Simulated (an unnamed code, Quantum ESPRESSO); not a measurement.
# Evanescent states of MgSe, rock salt type, lattice constant set to 5.535 Å, part 4 of 4

Aim: how fast states decay in the gap of MgSe, rock salt type, lattice constant set to 5.535 Å.

Quantum ESPRESSO 7.5; plane-wave DFT, LDA, GBRV ultrasoft pseudopotentials; cross-check by the unnamed code with PAW datasets.

So far. Step 2 (Ground state): The run needed 8 iterations to bring the estimated error under 1e-09 Ry.

The structure was built from a prototype and need not be the compound's stable phase.

## Step 5: Cross-check with the unnamed code

As a check, the same structure is run in the unnamed code.

Level of this step: plane-wave DFT, LDA, unnamed-code PAW (unnamed code).

input.yaml reads:

```yaml
crystal:
  lattice:
    - [3.9138360339, 0.0, 0.0]
    - [0.0, 3.9138360339, 0.0]
    - [0.0, 0.0, 5.535]
  atoms:
    - { symbol: Mg, position: [0.0, 0.0, 0.0] }
    - { symbol: Se, position: [0.5, 0.5, 0.0] }
    - { symbol: Mg, position: [0.5, 0.5, 0.5] }
    - { symbol: Se, position: [0.0, 0.0, 0.5] }
kpoints:
  mp_grid: { grid: [6, 6, 6] }
hamiltonian:
  xc: lda
scf:
  occupations: { method: fixed }
  convergence: { dr2_threshold: 1.0e-09 }
output:
  transmission:
    leads: [[0, 0]]
    kpoints: [[0, 0], [0.5, 0], [0.5, 0.5], [0.25, 0]]
    e_range: [-1.92, 7.44]
    de: 0.24
```

Run with:

```sh
> dft run input.yaml --threads 2 --pin off --max-ram 4096MiB --backend cpu --events-out ev --progress --plain --runs-dir out
```

Numbers of over 12 decimals in the logs are rounded to 6 here.

What it wrote:

```text
Engine: dft, x86_64-unknown-linux-gnu
Pseudopotentials: kind: paw
Pseudopotential: Mg, paw, valence charge 10, recommended cutoff 420 eV (normal), Mg.paw
Pseudopotential: Se, paw, valence charge 16, recommended cutoff 420 eV (normal), Se.paw
Functional definition: SPW92
  exchange = slater_x
  correlation = pw_c
Crystal: 4 atoms, lattice volume = 84.786 Å³
Basis set: ecut = 420 eV, 1675 PW (Γ)
Bands: 32, of which v1, the nominal top of the filled ones, is band 26 counted from 1 (25 counted from 0)
Symmetry: 32 space group operations
Space group: Fm-3m (ITA 225), of the structure as read, at distance tolerance 4.4e-5 Å
k-points: 40 of 216
Non-local potential: Mg, projectors of the file, l = 0: 3, l = 1: 2, l = 2: 1
Non-local potential: Se, projectors of the file, l = 0: 2, l = 1: 2, l = 2: 3, l = 3: 1
PAW form: soft (Blöchl's): semilocal exchange-correlation on the pseudo side does not see the compensation charge
PAW frozen core: Mg, regenerated for the run's functional, and the local potential with it (the file was generated under x = pbe(κ = 0.804, μ = 0.219515), c = pbe(β = 0.066725))
PAW frozen core: Se, regenerated for the run's functional, and the local potential with it (the file was generated under x = pbe(κ = 0.804, μ = 0.219515), c = pbe(β = 0.066725))
PAW one-centre angular grid: Mg, 110 points (default); XC on 64 Gauss nodes
PAW one-centre angular grid: Se, 590 points (default); XC on 64 Gauss nodes
Initial density: superposition of atomic densities (neutral atoms: chi_scale 0, normalization atom), corrected by the library's trained network
Initial wavefunctions: pseudopotential atomic-orbital guess
Functional: x = slater, c = lda
SCF iter   1: F=—  HF=-14574.802619 eV  |F-HF|=—  |Δ(HF+E_count)|=         —  Δρ=5.68e-3  dr2=1.08e-2  ethr=1.77e-3  ⟨swp⟩=4.8  Hψ=4472  notcnv=0  defer=155
preconditioner: auto → Resta (q_TF=auto, 2.515 Å⁻¹)  ε∞=3.5  [insulator: Δε(μ)=1.577 eV  Ē_g=10.182 eV  n_scr=20 (ndim 8)  ℏωp=16.1 eV  f_vac=0.000  ε∞_Penn≈3.5]
SCF iter   2: F=—  HF=-14574.793995 eV  |F-HF|=—  |Δ(HF+E_count)|=   8.62e-3  Δρ=2.67e-3  dr2=3.24e-3  ethr=2.08e-5  ⟨swp⟩=2.0  Hψ=2720  notcnv=0  defer=160
SCF iter   3: F=—  HF=-14574.792975 eV  |F-HF|=—  |Δ(HF+E_count)|=   1.02e-3  Δρ=6.65e-4  dr2=3.02e-4  ethr=6.23e-6  ⟨swp⟩=2.0  Hψ=2325  notcnv=0  defer=160
SCF iter   4: F=—  HF=-14574.792915 eV  |F-HF|=—  |Δ(HF+E_count)|=   6.04e-5  Δρ=7.69e-5  dr2=6.12e-6  ethr=5.81e-7  ⟨swp⟩=3.0  Hψ=2250  notcnv=0  defer=122
SCF iter   5: F=—  HF=-14574.792905 eV  |F-HF|=—  |Δ(HF+E_count)|=   9.45e-6  Δρ=3.65e-5  dr2=7.50e-7  ethr=1.18e-8  ⟨swp⟩=2.0  Hψ=2170  notcnv=0  defer=70
SCF iter   6: F=—  HF=-14574.792906 eV  |F-HF|=—  |Δ(HF+E_count)|=   8.96e-7  Δρ=1.03e-5  dr2=1.03e-7  ethr=1.44e-9  ⟨swp⟩=2.1  Hψ=2068  notcnv=0  defer=70
SCF iter   7: F=—  HF=-14574.792906 eV  |F-HF|=—  |Δ(HF+E_count)|=   5.80e-8  Δρ=1.81e-6  dr2=4.13e-9  ethr=1.99e-10  ⟨swp⟩=2.0  Hψ=2170  notcnv=0  defer=70
SCF iter   8: F=-14574.792906 eV  HF=-14574.792906 eV  |F-HF|=3.64e-12  |Δ(HF+E_count)|=   1.49e-9  Δρ=2.70e-7  dr2=5.74e-11  ethr=1.92e-12  ⟨swp⟩=8.2  Hψ=5156  notcnv=0
SCF 1 converged in 8 iterations: F = -14574.792906 eV  dr2 = 5.74e-11
  greatest PAW one-centre occupation: 1.000 electrons in one spin orbital (limit 2), on the Mg atom at site 2 (counted from 0), in its partial waves of l = 0
transmission: 9 of 36 steps passed
transmission: 18 of 36 steps passed
transmission: 27 of 36 steps passed
transmission: 36 of 36 steps passed
SCF converged after 8 iterations
Free energy (F): -14574.792906 eV
Harris-Foulkes:  -14574.792906 eV  (|F-HF|=3.64e-12)
Internal energy: -14574.792906 eV  (E = F + TS)
E sigma→0 (E₀):  -14574.792906 eV
Fermi energy:    6.929076 eV
--- Per-component energies (eV) ---
  E_band       = -1443.550689
  E_kinetic    = 393.471745
  E_local      = -7792.675925  (includes V_loc(G=0)·N_el)
  E_nonlocal   = -987.899622
  E_hartree    = 3424.359606
  E_xc         = -266.822969
  E_vxc        = -274.538976  (∫ρ·V_xc dr)
  E_paw        = -4196.459974  (= ΣΔE_a)
  E_vpaw       = 369.374278  (= ΣTr[D̂ρ^β])
  E_aug_tail   = -0.001218  (compensation charges beyond the density's cutoff)
  E_ewald      = -5153.500233
  E_core_change = 4.735683  (= ΣΔE_core)
  E_smearing   = -0.000000  (= −TS)
  E_closure    = -0.000000  (closes the sum)
  Σ components = -14574.792906   (vs F -14574.792906, Δ=0.00e0)
--- Band table (eV; the first three rows and the last of 40) ---
  k-point 0: bands = [... 22 lower, 5.2481, 6.9286, 6.9291, 6.9291, 8.5149, 9.0136, 10.9604, 14.3211, ... 2 higher]
  k-point 1: bands = [... 22 lower, 5.3332, 6.2500, 6.7730, 6.7730, 8.7990, 9.7986, 11.0869, 13.8092, ... 2 higher]
  k-point 2: bands = [... 22 lower, 5.5793, 5.5793, 6.3937, 6.3937, 9.6000, 10.9536, 11.4637, 12.9010, ... 2 higher]
  k-point 39: bands = [... 22 lower, 3.7998, 3.7998, 4.4780, 4.4780, 11.1806, 11.1806, 13.6161, 13.6161, ... 2 higher]
--- Transmission ---
  basis      : 137 plane waves across, 9 finite elements along
  points     : 4, as listed
  energies   : 40 from -1.920000 to 7.440000 eV about the Fermi level, 0.240000 eV apart; the leads are filled to 0.792917 eV, and channels, transmission and decay are at 0.720000 eV
  crystal 0  : Mg2Se2, at the sites [0, 0], period 5.5350 Å: whole cells are its period
    offset         : up to 0.0000 Å between an atom of the period and one for which it stands
    channels       : 0.000000e0 a spin
    conductance    : none, the energies end too early or step too widely for 300 K: set another output.transmission.e_range or a lower de, or, where they end at an eighth of basis.ecutwfc, a higher one
    slowest decay  : 0.1296 /Å at (0.0000, 0.0000)
```

Wall time 25 s (2 threads of Intel Xeon Platinum 8488C (Sapphire Rapids), shared host); peak memory 0.5 GiB; 34 s of CPU time.

Numbers from this step:

```
free energy                                      : -14574.7929 eV
gap by band count                                : 1.586 eV
symmetry operations                              : 32
slowest decay at the grid energy nearest mid-gap : 0.1296 Å⁻¹
peak of the smallest κ at the zone centre        : 0.1348 Å⁻¹
peak of the smallest κ at (1/2, 0)               : 0.2757 Å⁻¹
peak of the smallest κ at (1/2, 1/2)             : 0.2513 Å⁻¹
peak of the smallest κ at (1/4, 0)               : 0.2949 Å⁻¹
valence top, on the run's zero                   : 6.929 eV
```

K across = (0, 0) in the cell's reciprocal vectors; values within 0.0025 1/Å of each other count once, columns are sorted by size at each energy, a dash where no further value was kept. The Im kz of the slowest decaying states by energy, zero at the highest filled level of the SCF mesh:

```
energy (eV)  decay 1 (Å⁻¹)  decay 2 (Å⁻¹)  decay 3 (Å⁻¹)
      -1.92          0.312          0.612           1.27
      -1.44          0.574           1.22              -
      -0.96          0.532           1.17              -
      -0.48          0.484           1.11              -
      -0.24          0.457           1.08              -
       0.00        0.00334          0.428           1.05
       0.24         0.0885          0.218          0.397
       0.72          0.130          0.321          0.349
       1.20          0.133          0.217          0.418
       1.68          0.105          0.459          0.807
       2.16          0.484          0.721           1.49
       2.64          0.497          0.622           1.44
       2.88          0.500          0.567           1.42
       3.36          0.434          0.500           1.37
       3.84          0.232          0.493           1.32
       4.32         0.0631          0.479           1.27
       4.80          0.112          0.458           1.22
       5.28          0.125          0.429           1.16
       5.76          0.115          0.390           1.10
       6.00          0.101          0.367           1.06
       6.48         0.0306          0.307          0.996
       6.96          0.219          0.924          0.932
       7.44         0.0514          0.849          0.855
```

K across = (0, 0) in the cell's reciprocal vectors. Table of Re kz of states that move upwards by energy, zero at the highest filled level of the SCF mesh:

```
energy (eV)  channel 1 (Å⁻¹)  channel 2 (Å⁻¹)  channel 3 (Å⁻¹)  channel 4 (Å⁻¹)
      -1.92           -0.413                -                -                -
      -1.44           -0.325            0.321            0.321                -
      -1.20           -0.282            0.460            0.460                -
      -0.72           -0.457           -0.457           -0.197                -
      -0.48           -0.354           -0.354           -0.152                -
       0.00                -                -                -                -
       0.24                -                -                -                -
       0.72                -                -                -                -
       0.96                -                -                -                -
       1.44                -                -                -                -
       1.92            0.205                -                -                -
       2.16           0.0511            0.271                -                -
       2.64            0.153            0.373                -                -
       2.88            0.191            0.416                -                -
       3.36            0.263            0.498                -                -
       3.60            0.300            0.538                -                -
       4.08           -0.499            0.117            0.393                -
       4.56            0.388                -                -                -
       4.80            0.469                -                -                -
       5.28           -0.535                -                -                -
       5.52           -0.477                -                -                -
       6.00           -0.372                -                -                -
       6.24           -0.323                -                -                -
       6.72           -0.375           -0.224            0.521                -
       6.96           -0.336           -0.171            0.562                -
       7.44           -0.510           -0.276           0.0761           0.0761
```

K across = (1/2, 0) in the cell's reciprocal vectors; values within 0.0025 1/Å of each other count once, columns are sorted by size at each energy, a dash where no further value was kept. The Im kz of the slowest decaying states by energy, zero at the highest filled level of the SCF mesh:

```
energy (eV)  decay 1 (Å⁻¹)  decay 2 (Å⁻¹)  decay 3 (Å⁻¹)
      -1.92          0.982           1.19              -
      -1.68          0.927           1.16              -
      -1.20          0.786           1.11              -
      -0.96          0.681           1.09              -
      -0.72          0.498           1.06              -
      -0.24          0.144          0.567           1.01
       0.00          0.187          0.648          0.979
       0.24          0.217          0.690          0.951
       0.72          0.255          0.729          0.894
       0.96          0.266          0.736          0.864
       1.20          0.273          0.738          0.834
       1.68          0.275          0.730          0.772
       1.92          0.271          0.722          0.739
       2.16          0.264          0.706          0.712
       2.64          0.236          0.635          0.684
       2.88          0.213          0.597          0.667
       3.36          0.140          0.515          0.627
       3.60         0.0590          0.468          0.604
       3.84          0.416          0.579              -
       4.32          0.281          0.520              -
       4.56          0.154          0.486              -
       4.80          0.100          0.447              -
       5.28         0.0798          0.351           1.48
       5.52          0.286           1.46              -
       5.76          0.196           1.44              -
       6.24          0.119           1.39              -
       6.48         0.0484          0.145           1.36
       6.72         0.0683          0.156           1.33
       7.20         0.0546          0.151          0.157
       7.44          0.138          0.189           1.25
```

K across = (1/2, 1/2) in the cell's reciprocal vectors; values within 0.0025 1/Å of each other count once, columns are sorted by size at each energy, a dash where no further value was kept. Table of Im kz of the slowest decaying states by energy, zero at the highest filled level of the SCF mesh:

```
energy (eV)  decay 1 (Å⁻¹)  decay 2 (Å⁻¹)  decay 3 (Å⁻¹)
      -1.92              -              -              -
      -1.68         0.0106              -              -
      -1.44          0.156          0.166              -
      -1.20          0.203          0.225              -
      -0.96          0.229          0.264              -
      -0.72          0.243          0.293              -
      -0.48          0.250          0.314              -
      -0.24          0.251          0.329              -
       0.00          0.247          0.340              -
       0.24          0.238          0.348              -
       0.72          0.206          0.354              -
       0.96          0.181          0.354              -
       1.20          0.146          0.350              -
       1.44         0.0921          0.345              -
       1.68          0.337              -              -
       1.92          0.328              -              -
       2.16          0.315              -              -
       2.40          0.300              -              -
       2.64          0.283              -              -
       2.88          0.262              -              -
       3.12          0.237              -              -
       3.36          0.207              -              -
       3.60          0.168              -              -
       3.84          0.114              -              -
       4.08              -              -              -
       4.32         0.0412              -              -
       4.56         0.0820              -              -
       4.80          0.102              -              -
       5.28          0.118           1.49              -
       5.52          0.119           1.46              -
       5.76          0.115           1.43              -
       6.00          0.105           1.40              -
       6.24         0.0901           1.37           1.49
       6.48         0.0644           1.34           1.47
       6.72           1.31           1.45              -
       6.96           1.27           1.43              -
       7.20           1.24           1.41              -
       7.44           1.20           1.39              -
```

K across = (1/4, 0) in the cell's reciprocal vectors; values within 0.0025 1/Å of each other count once, columns are sorted by size at each energy, a dash where no further value was kept. Im kz of the slowest decaying states against energy, zero at the highest filled level of the SCF mesh:

```
energy (eV)  decay 1 (Å⁻¹)  decay 2 (Å⁻¹)  decay 3 (Å⁻¹)
      -1.92          0.103          0.513          0.936
      -1.68          0.135          0.397          0.907
      -1.44          0.146          0.216          0.878
      -1.20          0.141          0.848           1.40
      -0.96          0.116          0.819           1.38
      -0.72         0.0233          0.788           1.35
      -0.48          0.758           1.32           1.37
      -0.24         0.0654          0.727           1.29
       0.00          0.150          0.158          0.695
       0.24          0.205          0.305          0.662
       0.72          0.258          0.456          0.594
       0.96          0.275          0.506          0.559
       1.20          0.285          0.521          0.547
       1.44          0.292          0.481          0.584
       1.68          0.295          0.438          0.618
       1.92          0.294          0.391          0.652
       2.16          0.290          0.337          0.692
       2.40          0.273          0.281          0.787
       2.64          0.189          0.269          0.775
       2.88          0.251          0.760           1.02
       3.12          0.228          0.744          0.992
       3.36          0.194          0.727          0.962
       3.60          0.142          0.707          0.933
       3.84          0.687          0.897          0.902
       4.08         0.0581          0.664          0.856
       4.32         0.0279          0.149          0.640
       4.56         0.0889          0.182          0.614
       4.80          0.105          0.199          0.586
       5.28         0.0888          0.207          0.522
       5.52         0.0433          0.201          0.486
       5.76          0.190          0.445          0.611
       6.00          0.172          0.317          0.399
       6.24          0.135          0.145          0.345
       6.48          0.101          0.197          0.279
       6.72          0.188          0.202          0.387
       6.96          0.184          0.292              -
       7.20          0.108          0.141              -
       7.44         0.0435          0.162           1.49
```

## Step 6: The arithmetic

T falls as exp(−2κd). With κ = 0.131 1/Å, 10 Å of barrier pass exp(−2 × 0.131 × 10) = 0.072 of that channel, interfaces aside.

## Step 7: What came out

- gap on the SCF mesh: 1.58 eV
- smallest κ at mid-gap among the four k points, at the zone centre: 0.131 Å⁻¹
- peak of the smallest κ in the stop band at the zone centre: 0.135 Å⁻¹
- peak of the smallest κ in the stop band at (1/2, 0): 0.275 Å⁻¹
- peak of the smallest κ in the stop band at (1/2, 1/2): 0.251 Å⁻¹
- peak of the smallest κ in the stop band at (1/4, 0): 0.294 Å⁻¹
- energy of the peak at the zone centre, over the highest filled level: 0.96 eV
- peak at the zone centre by the unnamed code: 0.135 Å⁻¹

In words: With a gap of 1.58 eV on the mesh, the smallest κ at mid-gap among the four k points, at the zone centre is 0.131 Å⁻¹ (LDA, GBRV ultrasoft). For a barrier with the Fermi level at mid-gap the slowest state found, at the zone centre, loses a factor of ten in probability every 8.8 Å or so. Stop bands away from the zone centre are mostly wider than the gap, so their peaks can lie above the conduction bottom. At the zone centre pwcond's peak is 0.135 and the unnamed code's 0.135 1/Å, 0 % apart. The cell is the a/√2 one, turned by 45°, with two primitive cells, so X along [001] folds onto kz = 0. A semilocal gap is too small, often by a third to a half and by more in narrow-gap crystals, so real barriers decay faster. Spin-orbit coupling is left out; depending on the atoms that carry the levels of interest, it can split and shift them by tens to hundreds of meV.

[Logs are printed without paths, hosts, clocks, repeated set-up lines and the standing remarks that a program may print on its own settings, such as how far it seeks lower states.]

[Hosts, paths, dates, database ids (printed as entryN), source tags and the programs' standing remarks are cut or masked in the printed files.]

[Maps of the electrostatic potential energy from the unnamed code leave out the sawtooth potential of an applied field or a dipole correction, so their vacuum need not be flat; planar profiles and work functions include it.]
